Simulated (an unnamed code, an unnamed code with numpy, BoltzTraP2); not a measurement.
## Li3SF (invented, antiperovskite type): Seebeck coefficient, 300 K against p-type doping, fitted and tested on a withheld row

System: Li3SF (invented, antiperovskite type), 1 F, 1 S and 3 Li in the cell, space group Pm-3m. Cell as run: a = 4.463, b = 4.463, c = 4.463 Å, angles 90.0, 90.0, 90.0°, 5 atoms. From the study “Carriers in Li3SF (invented, antiperovskite type)”.

Method: DFT PBEsol, scalar-relativistic, plane waves, PAW (unnamed code). Settings shared by all rows: cutoff 420 eV. Semilocal functionals usually give gaps that are too small, and light masses that are too light along with them. The structure was built on a prototype and is not known to exist; its stability against other structures was not tested.

Boltzmann transport in rigid bands with a constant relaxation time, without phonon drag. Mean of the diagonal.

Computed values, one withheld:

| p-type doping (cm⁻³) | Seebeck coefficient, 300 K (μV/K) |
| --- | --- |
| 1.000e17 | 970.2 |
| 1.000e18 | 771.8 |
| 3.000e18 | ? |
| 1.000e19 | 573.5 |
| 3.000e19 | 479.1 |
| 1.000e20 | 376.2 |
| 3.000e20 | 284.0 |
| 1.000e21 | 188.4 |

**Question.** What Seebeck coefficient, 300 K should the row at p-type doping = 3.000e18 cm⁻³ hold? Fit a suitable law to the other rows.

**Law.** For a non-degenerate semiconductor the Seebeck coefficient moves by (k/e) ln 10 = 198 μV/K for each decade of carriers, a straight line in log10 n. Only rows with |S| over 200 μV/K (a picked bound, near the onset of degeneracy) and past any maximum of |S| are used. In symbols, S = c0 + c1 log10 n, with Seebeck coefficient, 300 K in μV/K.

**Fit.** Least squares on 6 rows: the means are 18.9923 for log10 n and 575.8 for the value; the sums about the means are Sxx = 8.40871 and Sxy = -1661.51. So c1 = Sxy/Sxx = -197.595 and c0 = 575.8 − c1 × 18.9923 = 4328.58.

| p-type doping (cm⁻³) | log10 n | computed | fit | computed − fit |
| --- | --- | --- | --- | --- |
| 1.000e17 | 17 | 970.2 | 969.47 | 0.73 |
| 1.000e18 | 18 | 771.8 | 771.87 | -0.07 |
| 1.000e19 | 19 | 573.5 | 574.28 | -0.78 |
| 3.000e19 | 19.477 | 479.1 | 480.02 | -0.92 |
| 1.000e20 | 20 | 376.2 | 376.68 | -0.48 |
| 3.000e20 | 20.477 | 284.0 | 282.43 | 1.57 |

The slope is -198 μV/K a decade, 100 % of the non-degenerate 198.

**Prediction.** At p-type doping = 3.000e18 cm⁻³, log10 n = 18.477, so the law predicts 677.62 μV/K. The computed value is 677.1 μV/K, 0.52 below the prediction (0.1 % of it). The row lies between fitted rows, so this is an interpolation. The miss is smaller than the rms residual of the fit, 0.89.

Wall times in the study that this comes from, which may hold more runs than are used here (unnamed code, PBEsol, Li3SF, 5 atoms, cutoff 420 eV), all on 4 threads of AMD EPYC 9R45 (Zen 5), shared host:

| run | k-mesh | dense mesh | runs | wall time |
| --- | --- | --- | --- | --- |
| SCF | 4×4×4 | – | 1 | 0.28 s |
| cell relaxation | 6×6×6 | – | 3 | 0.52 to 2.8 s each |
| SCF, dense-mesh levels and bands, from a saved state | 6×6×6 | 12×12×12 | 1 | 0.75 s |
| SCF and states at listed k-points, from a saved state | 6×6×6 | – | 1 | 0.89 s |

[Hosts, paths, dates, database ids (printed as entryN), source tags and the programs' standing remarks are cut or masked in the printed files.]
